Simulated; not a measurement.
# Phonons of Mo(100) film of 3 layers, part 2 of 3

Question: is the lattice of Mo(100) film of 3 layers stable, and if so, what are its coupling constant and resistivity?

DFT LDA, scalar-relativistic, plane waves, PAW.

So far: The starting structure; Rough relaxation.

## Step 3: Relaxation

The structure is brought to rest under this functional.

File input.yaml:

```yaml
crystal:
  lattice:
    - [2.8940020412, 0.0, 0.0]
    - [0.0, 2.8940020412, 0.0]
    - [0.0, 0.0, 30.099999972]
  atoms:
    - { symbol: Mo, position: [0.0, 0.0, 0.1812306955] }
    - { symbol: Mo, position: [0.5, 0.5, 0.2350498341] }
    - { symbol: Mo, position: [0.0, 0.0, 0.2888689728] }
  periodic: [true, true, false]
kpoints:
  mp_grid: { grid: [10, 10, 1] }
hamiltonian:
  xc: lda
scf:
  occupations: { method: gaussian, width: 0.1 }
output:
  forces: true
  stress: true
  eigenvalues: true
  write_density: true
  write_potential: true
  elf: true
  volumetric_format: npy
relax:
  adjacent_minimum: "off"
  f_tol: 0.005
  max_steps: 80
  cell: { stress_2d_tol: 0.02 }
```

Run with:

```sh
dft run input.yaml --threads 4 --pin off --max-ram 16384MiB --backend cpu --events-out ev --progress --plain --runs-dir out
```

Numbers of over 12 decimals in the logs are rounded to 6 here.

Output:

```text
[the first part of the log is left out]
  E_paw        = -9270.587403  (= ΣΔE_a)
  E_vpaw       = -445.607328  (= ΣTr[D̂ρ^β])
  E_aug_tail   = 0.000090  (compensation charges beyond the density's cutoff)
  E_ewald      = 50596.487158
  E_core_change = 1.418449  (= ΣΔE_core)
  E_smearing   = -0.023522  (= −TS)
  E_closure    = 0.000000  (closes the sum)
  Σ components = -14524.187922   (vs F -14524.187922, Δ=0.00e0)
--- Forces (eV/Å), atoms counted from 1 ---
  atom   1  Mo     0.00000000     0.00000000     0.00029479
  atom   2  Mo     0.00000000     0.00000000     0.00000000
  atom   3  Mo    -0.00000000     0.00000000    -0.00029479
  max |Σ_I F_I| component: 5.42e-20 eV/Å
--- 2D stress c σ (N/m, compression-positive) ---
       -0.001129       0.000000       0.000000
        0.000000      -0.001129       0.000000
        0.000000       0.000000      -0.000000
  P = ½ c Tr σ = -0.0011 N/m
--- Band table (eV; the first three rows and the last of 21) ---
[...]
--- Relaxed structure (9 steps of the walk, 7 accepted, 1 SCFs on fresh bases) ---
[...]
cell:  # Å, volume = 262.4474 Å³
    - [2.952826, 0, 0]
    - [0, 2.952826, 0]
    - [0, 0, 30.099999972]
  atoms:
    - { symbol: Mo, position: [0, 0, 0.184214] }
    - { symbol: Mo, position: [0.5, 0.5, 0.235050] }
    - { symbol: Mo, position: [0, 0, 0.285886] }
```

Wall time 26 s (4 threads of Arm Neoverse V1, shared host); peak memory 0.58 GiB.

Step by step:

```tsv
step	energy less that of the first step (eV)	largest force component (eV/Å)	volume (Å³)
1	0.0000	0.1325	252.09
2	-0.0042	0.0044	253.23
3	-0.0166	0.1022	257.94
4	0.3483	1.7356	279.65
5	0.0027	0.4079	268.70
6	-0.0185	0.2792	262.72
7	-0.0245	0.0362	262.82
8	-0.0246	0.0077	262.28
9	-0.0246	0.0003	262.45
10	-0.0248	0.0003	262.45
```

The log counts 1 steps on a newly chosen plane-wave basis, not all of them marked here; energy and pressure can jump at such steps. Relaxation steps 4, 5 were tried and not accepted.

```tsv
cell as run	before	after	change
a (Å)	2.894	2.953	+2.0 %
b (Å)	2.894	2.953	+2.0 %
```

The atoms that moved most (Å, along periodic axes as changes of fractional coordinates times the final cell, across vacuum about the mean position):

```tsv
atom	dx	dy	dz	length
Mo1	0.000	0.000	0.090	0.090
Mo3	0.000	0.000	-0.090	0.090
```

Final coordinates:

```cif
data_structure
_symmetry_space_group_name_H-M 'P 1'
_symmetry_Int_Tables_number 1
_cell_length_a 2.9528
_cell_length_b 2.9528
_cell_length_c 30.1000
_cell_angle_alpha 90.000
_cell_angle_beta 90.000
_cell_angle_gamma 90.000
_cell_volume 262.45
loop_
_atom_site_label
_atom_site_type_symbol
_atom_site_fract_x
_atom_site_fract_y
_atom_site_fract_z
_atom_site_occupancy
Mo1 Mo 0.00000 0.00000 0.18421 1
Mo2 Mo 0.50000 0.50000 0.23505 1
Mo3 Mo 0.00000 0.00000 0.28589 1
```

Electrostatic potential energy in the ca plane at fractional y = 0.000, with atoms of Mo within 0.2 Å of it. With pseudopotentials it is smooth inside the atoms' cores, unlike the true potential.

Ten even steps from '0' (-76 eV) to '9' (0 eV), each cell a mean:
```
99999999999984000489972002689999999999999999
99999999999987434789985335899999999999999999
99999999999998878899998778999999999999999999
99999999999999999999999999999999999999999999
99999999999999888999999889999999999999999999
99999999999998656899987557899999999999999999
99999999999985201589973113799999999999999999
99999999999984000379961001689999999999999999
```
Columns run along c (16.0 Å, from fractional 0.00 to 0.53 of the cell; values clipped at the 3rd and 97th percentile), rows up along a (3.0 Å). Atoms in or near the plane, at fractional coordinates: Mo at (0.18, 0.00), Mo at (0.29, 0.00).

ELF in the ca plane at fractional y = 0.000, with atoms of Mo within 0.2 Å of it. It is the smooth field of the valence electrons, not physical close to the nuclei.

Values, 5 rows by 16 columns, each cell a mean:
```
0.00 0.00 0.03 0.08 0.21 0.67 0.42 0.33 0.64 0.46 0.08 0.05 0.01 0.00 0.00 0.00
0.00 0.01 0.04 0.15 0.22 0.34 0.35 0.38 0.33 0.26 0.19 0.08 0.01 0.00 0.00 0.00
0.00 0.01 0.05 0.20 0.32 0.29 0.38 0.36 0.33 0.31 0.27 0.10 0.01 0.00 0.00 0.00
0.00 0.00 0.04 0.12 0.19 0.49 0.36 0.37 0.46 0.32 0.14 0.07 0.01 0.00 0.00 0.00
0.00 0.00 0.03 0.06 0.22 0.61 0.43 0.31 0.59 0.48 0.07 0.04 0.01 0.00 0.00 0.00
```
Columns run along c (16.0 Å, from fractional 0.00 to 0.53 of the cell), rows up along a (3.0 Å). Atoms in or near the plane, at fractional coordinates: Mo at (0.18, 0.00), Mo at (0.29, 0.00).

Valence density in the ca plane at fractional y = 0.000, with atoms of Mo within 0.2 Å of it. It is the smooth field of the valence electrons, not physical close to the nuclei.

Values in e/Å³, 5 rows by 16 columns, each cell a mean:
```
0.0 0.0 0.0 0.0 0.4 4.7 1.6 0.5 4.4 1.8 0.0 0.0 0.0 0.0 0.0 0.0
0.0 0.0 0.0 0.0 0.1 0.8 0.5 0.3 0.8 0.3 0.0 0.0 0.0 0.0 0.0 0.0
0.0 0.0 0.0 0.0 0.1 0.3 0.3 0.3 0.3 0.2 0.0 0.0 0.0 0.0 0.0 0.0
0.0 0.0 0.0 0.0 0.2 1.7 0.7 0.4 1.6 0.6 0.0 0.0 0.0 0.0 0.0 0.0
0.0 0.0 0.0 0.0 0.5 5.6 2.0 0.5 5.3 2.3 0.0 0.0 0.0 0.0 0.0 0.0
```
Columns run along c (16.0 Å, from fractional 0.00 to 0.53 of the cell), rows up along a (3.0 Å). Atoms in or near the plane, at fractional coordinates: Mo at (0.18, 0.00), Mo at (0.29, 0.00).

The relaxation ends with a largest force component of 3.0e-4 eV/Å.

## Step 4: Relaxing tightly for phonons

Phonons are second derivatives about the minimum, so the remaining forces must be small: the thresholds are tightened.

input.yaml, the sections that differ from step 3:

```yaml
crystal:
  lattice:
    - [2.9528261348, 0.0, 0.0]
    - [0.0, 2.9528261348, 0.0]
    - [0.0, 0.0, 30.099999972]
  atoms:
    - { symbol: Mo, position: [0.0, 0.0, 0.1842135136] }
    - { symbol: Mo, position: [0.5, 0.5, 0.2350498341] }
    - { symbol: Mo, position: [0.0, 0.0, 0.2858861546] }
  periodic: [true, true, false]
scf:
  occupations: { method: methfessel_paxton, width: 0.2 }
relax:
  adjacent_minimum: "off"
  f_tol: 0.001
  max_steps: 60
  cell: { stress_2d_tol: 0.002 }
# kpoints, hamiltonian, output: as in step 3
```

Output:

```text
[the first part of the log is left out]
  E_paw        = -9270.585231  (= ΣΔE_a)
  E_vpaw       = -445.604068  (= ΣTr[D̂ρ^β])
  E_aug_tail   = 0.000090  (compensation charges beyond the density's cutoff)
  E_ewald      = 50656.047048
  E_core_change = 1.418449  (= ΣΔE_core)
  E_smearing   = -0.007017  (= −TS)
  E_closure    = 0.000000  (closes the sum)
  Σ components = -14524.176499   (vs F -14524.176499, Δ=0.00e0)
--- Forces (eV/Å), atoms counted from 1 ---
  atom   1  Mo     0.00000000    -0.00000000     0.00003296
  atom   2  Mo    -0.00000000    -0.00000000     0.00000000
  atom   3  Mo    -0.00000000    -0.00000000    -0.00003296
  max |Σ_I F_I| component: 6.78e-21 eV/Å
--- 2D stress c σ (N/m, compression-positive) ---
       -0.000505       0.000000       0.000000
        0.000000      -0.000505       0.000000
        0.000000       0.000000       0.000000
  P = ½ c Tr σ = -0.0005 N/m
--- Band table (eV; the first three rows and the last of 21) ---
[...]
--- Relaxed structure (4 steps of the walk, 4 accepted, 1 SCFs on fresh bases) ---
[...]
cell:  # Å, volume = 262.0418 Å³
    - [2.950543, 0, 0.0]
    - [0, 2.950543, 0.0]
    - [0.0, 0.0, 30.099999972]
  atoms:
    - { symbol: Mo, position: [0, 0, 0.184111] }
    - { symbol: Mo, position: [0.500000, 0.500000, 0.2350498341] }
    - { symbol: Mo, position: [0, 0, 0.285989] }
```

It took 14 s on 4 threads; peak memory 0.58 GiB.

Little changed from the start: no atom moved by 0.005 Å and no cell edge by 0.1 %.

Electrostatic potential energy in the ca plane at fractional y = 1.000, with atoms of Mo within 0.2 Å of it. With pseudopotentials it is smooth inside the atoms' cores, unlike the true potential.

Ten even steps from '0' (-76 eV) to '9' (0 eV), each cell a mean:
```
99999999999984000489972002689999999999999999
99999999999987434789985335899999999999999999
99999999999998878899998778999999999999999999
99999999999999999999999999999999999999999999
99999999999999888999999889999999999999999999
99999999999998656899987557899999999999999999
99999999999985201589973113799999999999999999
99999999999984000379961001689999999999999999
```
Columns run along c (16.0 Å, from fractional 0.00 to 0.53 of the cell; values clipped at the 3rd and 97th percentile), rows up along a (3.0 Å). Atoms in or near the plane, at fractional coordinates: Mo at (0.18, 0.00), Mo at (0.29, 0.00).

Valence density in the ca plane at fractional y = 1.000, with atoms of Mo within 0.2 Å of it. It is the smooth field of the valence electrons, not physical close to the nuclei.

Values in e/Å³, 5 rows by 16 columns, each cell a mean:
```
0.0 0.0 0.0 0.0 0.4 4.7 1.5 0.5 4.4 1.8 0.0 0.0 0.0 0.0 0.0 0.0
0.0 0.0 0.0 0.0 0.1 0.8 0.5 0.3 0.8 0.3 0.0 0.0 0.0 0.0 0.0 0.0
0.0 0.0 0.0 0.0 0.1 0.3 0.3 0.3 0.3 0.2 0.0 0.0 0.0 0.0 0.0 0.0
0.0 0.0 0.0 0.0 0.2 1.7 0.7 0.4 1.6 0.6 0.0 0.0 0.0 0.0 0.0 0.0
0.0 0.0 0.0 0.0 0.5 5.6 1.9 0.5 5.3 2.3 0.0 0.0 0.0 0.0 0.0 0.0
```
Columns run along c (16.0 Å, from fractional 0.00 to 0.53 of the cell), rows up along a (3.0 Å). Atoms in or near the plane, at fractional coordinates: Mo at (0.18, 0.00), Mo at (0.29, 0.00).

ELF in the ca plane at fractional y = 1.000, with atoms of Mo within 0.2 Å of it. It is the smooth field of the valence electrons, not physical close to the nuclei.

Ten even steps from '0' (0.00) to '9' (0.72), each cell a mean:
```
00000000001027989734439889510100000000000000
00000000111125898445546897311110000000000000
00000000122333344455554443333211000000000000
00000000123444444554455444444321000000000000
00000000123333334554554333333321000000000000
00000000112223665445544665322211000000000000
00000000011126999635438999411110000000000000
00000000000027858734339769510000000000000000
```
Columns run along c (16.0 Å, from fractional 0.00 to 0.53 of the cell), rows up along a (3.0 Å). Atoms in or near the plane, at fractional coordinates: Mo at (0.18, 0.00), Mo at (0.29, 0.00).

## Step 5: Phonons: q 2×2×1, k 6×6×1

Couplings are defined for a stable lattice alone, so phonons come first.

File input.yaml:

```yaml
crystal:
  lattice:
    - [2.9505434339, 0.0, 0.0]
    - [0.0, 2.9505434339, 0.0]
    - [0.0, 0.0, 30.099999972]
  atoms:
    - { symbol: Mo, position: [0.0, 0.0, 0.1841110806] }
    - { symbol: Mo, position: [0.5, 0.5, 0.2350498341] }
    - { symbol: Mo, position: [0.0, 0.0, 0.2859885876] }
  periodic: [true, true, false]
kpoints:
  mp_grid: { grid: [6, 6, 1] }
hamiltonian:
  xc: lda
scf:
  occupations: { method: methfessel_paxton, width: 0.2 }
output:
  eigenvalues: true
phonons:
  method: dfpt
  qmesh: [2, 2, 1]
  temperatures: { t_max: 1000, t_step: 50 }
  qpath:
    path: [[0.0, 0.0, 0.0], [0.0, 0.5, 0.0], [0.5, 0.5, 0.0], [0.0, 0.0, 0.0]]
    npoints: 10
```

Output:

```text
Warning: crystal.symmetry: narrowed to the stabiliser of the run's FFT grids — unitary ops 16 → 8. A phonons.method: dfpt run fills in the rows of the dynamical matrix that it does not solve by its symmetry operations, which is exact only for operations that map its FFT grids onto themselves: filled in by any other, the frequencies could depend on the order in which like atoms are typed, or, by more than the grids' own error, on where the crystal sits among the grids' points. Excluded: 8 operations. The run can therefore solve more perturbations, solve them on more k-points, or both, and cost more. [rest of the remark cut]
[...]
Crystal: 3 atoms, lattice volume = 262.042 Å³
Basis set: ecut = 420 eV, 5001 PW (Γ), exchange–correlation on 40×40×432 points (8 copies of the dense FFT grid, shifted against one another)
Bands: 26, of which v1, the nominal top of the filled ones, is band 21 counted from 1 (20 counted from 0)
Symmetry: 16 space group operations
k-points: 10 of 36 (irreducible under 8 space group operations)
[...]
SCF iter   1: F=—  HF=-14524.149198 eV  |F-HF|=—  |Δ(HF+E_count)|=         —  Δρ=6.40e-3  dr2=1.80e-1  ethr=1.77e-3  ⟨swp⟩=12.5  Hψ=3970  notcnv=0
automatic band count: the SCF goes on with 31 bands, as 26 were too few: they end inside the smearing window of the response
[...]
SCF iter   2: F=—  HF=-14524.112514 eV  |F-HF|=—  |Δ(HF+E_count)|=   3.67e-2  S|Δr|=    0.00e0  Δρ=3.66e-3  dr2=2.40e-2  ethr=4.29e-4  ⟨swp⟩=3.6  Hψ=691  notcnv=0  defer=8
[...]
SCF iter  12: F=-14524.106249 eV  HF=-14524.106249 eV  |F-HF|=3.07e-10  |Δ(HF+E_count)|=   1.13e-9  S|Δr|=    0.00e0  Δρ=6.69e-8  dr2=6.66e-12  ethr=1.00e-12  ⟨swp⟩=21.8  Hψ=2634  notcnv=0
SCF 1 converged in 12 iterations: F = -14524.106249 eV  dr2 = 6.66e-12
[...]
phonons: the bands overlap, so this run is a metal and interpolates without the dipole-dipole term. If the crystal is really an insulator or semiconductor, its LO-TO splitting is missing
NSCF: frozen V_eff on 10 k-points
[...]
DFPT response loops at q = (0, 0, 0) (fractional): preconditioner auto → none (partly filled bands, converged f_vac=0.746); β = 0.50; Broyden in place of MSR1
[...]
SCF converged after 12 iterations
Stability not checked: this state was not tested for a lower state beside it, because cold or Methfessel-Paxton smearing, or corrected tetrahedra, fill the levels in a way that the test cannot read (fill_not_monotonic; see scf.lower_state_search)
Free energy (F): -14524.106249 eV
[...]
Internal energy: -14524.070698 eV  (E = F + TS)
E sigma→0 (E₀):  -14524.097361 eV
Entropy (-TS):   -0.035551 eV (-11.850 meV/atom)
Fermi energy:    -4.621093 eV
[...]
--- Band table (eV; the first three rows and the last of 10) ---
  k-point 0: bands = [... 17 lower, -5.8842, -5.8842, -5.0547, -5.0100, -4.7225, -4.5429, -4.2951, -4.2951, ... 6 higher]
  k-point 1: bands = [... 17 lower, -6.1355, -6.0506, -5.8814, -5.5379, -4.6809, -4.1231, -3.7572, -3.4371, ... 6 higher]
  k-point 2: bands = [... 17 lower, -6.7914, -6.2066, -5.7821, -4.7349, -4.2344, -3.9952, -3.7235, -3.5880, ... 6 higher]
  k-point 9: bands = [... 17 lower, -6.5846, -6.5846, -3.0863, -3.0863, -2.9605, -2.5541, -1.7303, -1.4608, ... 6 higher]
  ° read free of the cell's end (the report's vacuum.weakly_bound_levels)
--- Phonons (Γ-DFPT): 6 representative perturbations + reference (Σ response iterations 32) ---
  ASR residual: 5.017e-5 → 0.000e0 eV/Å²; symmetrization residual: 2.995e-5 eV/Å²
  The last average, over the group as it would stand without the narrowing to the FFT grids, took up to 4.965e-6 eV/Å² of the zone centre's force constants
  ASR residual per site (eV/Å²): 5.02e-5 2.22e-5 4.03e-5
  Γ frequencies (cm⁻¹): 0.00 0.00 0.00 84.15 84.15 159.77 159.77 161.11 182.07
--- Phonons (arbitrary-q DFPT): 3 irreducible q on the 2×2×1 mesh ---
  q = [0.0000, 0.0000, 0.0000] (star 1, of the zone-centre solve; hermiticity 8.12e-6, symmetrization 1.31e-12, taken by the last average 6.73e-7): 0.00 0.00 0.00 84.15 84.15 159.77 159.77 161.11 182.07
  q = [0.0000, -0.5000, 0.0000] (star 2, 9 solved perturbations on 16 of 36 k-point pairs; hermiticity 1.00e-6, symmetrization 4.98e-8, taken by the last average 1.55e-7): -159.66 -158.87 -84.32 -19.19 108.43 125.48 148.98 168.31 311.27
  q = [-0.5000, -0.5000, 0.0000] (star 1, 6 solved perturbations in 78 linear systems a pass and spin channel, the states on 16 of 36 k-point pairs; hermiticity 1.12e-6, symmetrization 1.25e-8, taken by the last average 1.83e-7): -201.56 -201.56 -170.86 -170.86 -114.12 149.82 178.21 278.40 278.40
  sum rule: each row above includes the acoustic sum rule's correction from the zone centre's row sums; it moved no ω² by more than (0.38 cm⁻¹)²
  mesh force constants: q→R imaginary residual 8.64e-18; ASR residual 5.017e-5 → 0.000e0 eV/Å²; symmetrization residual 1.421e-14 eV/Å²
  interpolated dispersion: 31 rows × 9 modes
  density of states and harmonic sums: on the 22×22×1 q-mesh, interpolated from the force constants of a 2×2×1 supercell (no non-analytic term)
  largest difference from the sums on the solved wave vectors: F 9.03e-2 eV, S 1.10e-4 and C_V 2.72e-5 eV/K
  zero-point energy: 0.052434 eV/cell   skipped modes (ω ≤ 0): 291, of them read as no rigid motion or as one in doubt: 288 (3.762e0 modes/cell left out, lowest -201.56 cm⁻¹)   left out of the sums: 4.19e-1 of the cell's modes: C_V's classical limit lies that fraction below 3 k_B per atom; for a crystal, a wire or a layer, F and S can be off by more, and a phonons.interpolated_qmesh denser along its periods is the remedy for the sampling
```

It took 84 s on 4 threads; peak memory 0.79 GiB.

Reading the cycles: dr2 is the Hartree energy of the density residual (eV), the measure of convergence; HF is the Harris–Foulkes estimate of the energy, which meets the free energy F at convergence.

Numbers from this step:

| Item | Value |
| --- | --- |
| share of imaginary modes in the plain interpolation between solved wavevectors | 0.4186 |
| highest frequency, solved or plainly interpolated | 311.3 cm⁻¹ |

Solved on the 2×2×1 mesh alone; all other wavevectors are interpolated. Phonon branches along the path, in cm⁻¹:

```tsv
point	branch 1	branch 2	branch 3	branch 4	branch 5	branch 6	branch 7	branch 8	branch 9
Γ	0	0	0	84	84	160	160	161	182
halfway	-103	-100	-4	48	84	140	158	160	248
X	-160	-159	-84	-19	108	126	149	168	311
halfway	-182	-164	-143	-135	-21	138	164	230	295
M	-202	-202	-171	-171	-114	150	178	278	278
halfway	-124	-121	-120	-114	94	112	164	233	242
Γ	0	0	0	84	84	160	160	161	182
```

The phonon branches as a text plot (rows in cm⁻¹):

```
    301 |            *************
    279 |         ***             **************
    258 |       **                  **          ****
    237 |      *                 ***                ***
    215 |    **                **                      ****
    194 | ***                 *                          *******
    172 |*          **********   ********************************
    151 |************************ **************           ******
    130 |       *****  ***********              ****     **
    108 |           ********                        *****
     87 |**     ****        ***                     *******   ***
     66 |  *****               **                          ***
     44 |  *********                              **       ***
     23 | ***       ***                                       **
      1 |*      **                                         ******
    -20 | *            ***       *                         ***
    -41 |  ****   **      **                             **
    -63 |    ***    *       **    **            **       **
    -84 |      *     *******  *     **       ***       **
   -105 |       **          ***       *******       ***
   -127 |         **           ***                *****
   -148 |           *****        *****          ****
   -170 |                *************************
   -191 |                        ***************
         Γ               X               M                      Γ
```

Lowest modes at the softest wavevector of the mesh. Modes at q = (0.500, 0.500, 0.000) (negative means imaginary):

```tsv
mode	frequency (cm⁻¹)
1	-201.6
2	-201.6
3	-170.9
4	-170.9
5	-114.1
6	149.8
```

Displacements in mode 2 (-201.6 cm⁻¹), the largest set to 1, in the home cell:
```
Mo1  1.00 -0.44  0.00
Mo2 -0.03  0.06  0.00
Mo3  1.00 -0.44  0.00
```

Displacements in mode 4 (-170.9 cm⁻¹), the largest set to 1, in the home cell:
```
Mo1 -1.00  0.13  0.00
Mo2  0.00  0.00  0.00
Mo3  1.00 -0.13  0.00
```

Among the solved wavevectors the lowest mode, translations apart, is -202 cm⁻¹, imaginary.

[end of part 2 of 3]

[Logs are printed without paths, hosts, clocks, repeated set-up lines and the standing remarks that a program may print on its own settings, such as how far it seeks lower states.]

[Hosts, paths, dates, database ids (printed as entryN), source tags and the programs' standing remarks are cut or masked in the printed files.]
